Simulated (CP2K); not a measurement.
Consider 2-acetylthiophene at its PBE geometry (Å).

```xyz
14

C    -2.3242   -0.2507   -0.3992
C    -1.3297   -0.4541    0.7286
O    -1.6851   -0.8703    1.8371
C     0.0807   -0.1385    0.4609
C     0.6910    0.3471   -0.6884
C     2.0869    0.5211   -0.5373
C     2.5192    0.1644    0.7264
S     1.2415   -0.3770    1.7263
H    -3.3211   -0.5362   -0.0498
H    -2.0529   -0.8589   -1.2739
H    -2.3361    0.8002   -0.7223
H     0.1456    0.5687   -1.6034
H     2.7499    0.8887   -1.3175
H     3.5343    0.1957    1.1125
```

Method: CP2K XAS_TDP, all-electron GAPW, PBEh(45%), aug-cc-pVDZ, TDA, ZORA, spin–orbit coupling.

Where do the S L₂,₃-edge lines lie, and how strong are they?

Leading lines: S8 166.08 eV. The leading line of an atom is its first one with 35 % of the strongest within 2.5 eV of its lowest line over the strength cut. 

The first six lines of each atom computed with a strength over 0.0003:

```csv
atom,energy (eV),states,"strength, one atom"
S8 (bonded to 2 C),164.68,2,0.0020
,165.03,1,0.0018
,165.76,2,0.0017
,166.08,1,0.0036
,166.65,1,0.0008
,166.80,1,0.0014
```

Lines are vertical, at one geometry, with no vibrational structure. Without a correction of the core level, line positions, and the gaps between valence and Rydberg lines, follow the share of exact exchange. Rydberg lines, and the discretised continuum above threshold, depend on the basis and the box.

The run (CP2K, core-level spectrum, PBEh(45%), all-electron, C6H6OS, 14 atoms, basis aug-cc-pVDZ) took 2.9 min on 2 threads of Arm Neoverse V1, shared host.

[Banner, clock and machine lines of the logs are left out without a mark of their own.]

[Logs are printed without paths, hosts, clocks, repeated set-up lines and the standing remarks that a program may print on its own settings, such as how far it seeks lower states.]

[Hosts, paths, dates, database ids (printed as entryN), source tags and the programs' standing remarks are cut or masked in the printed files.]
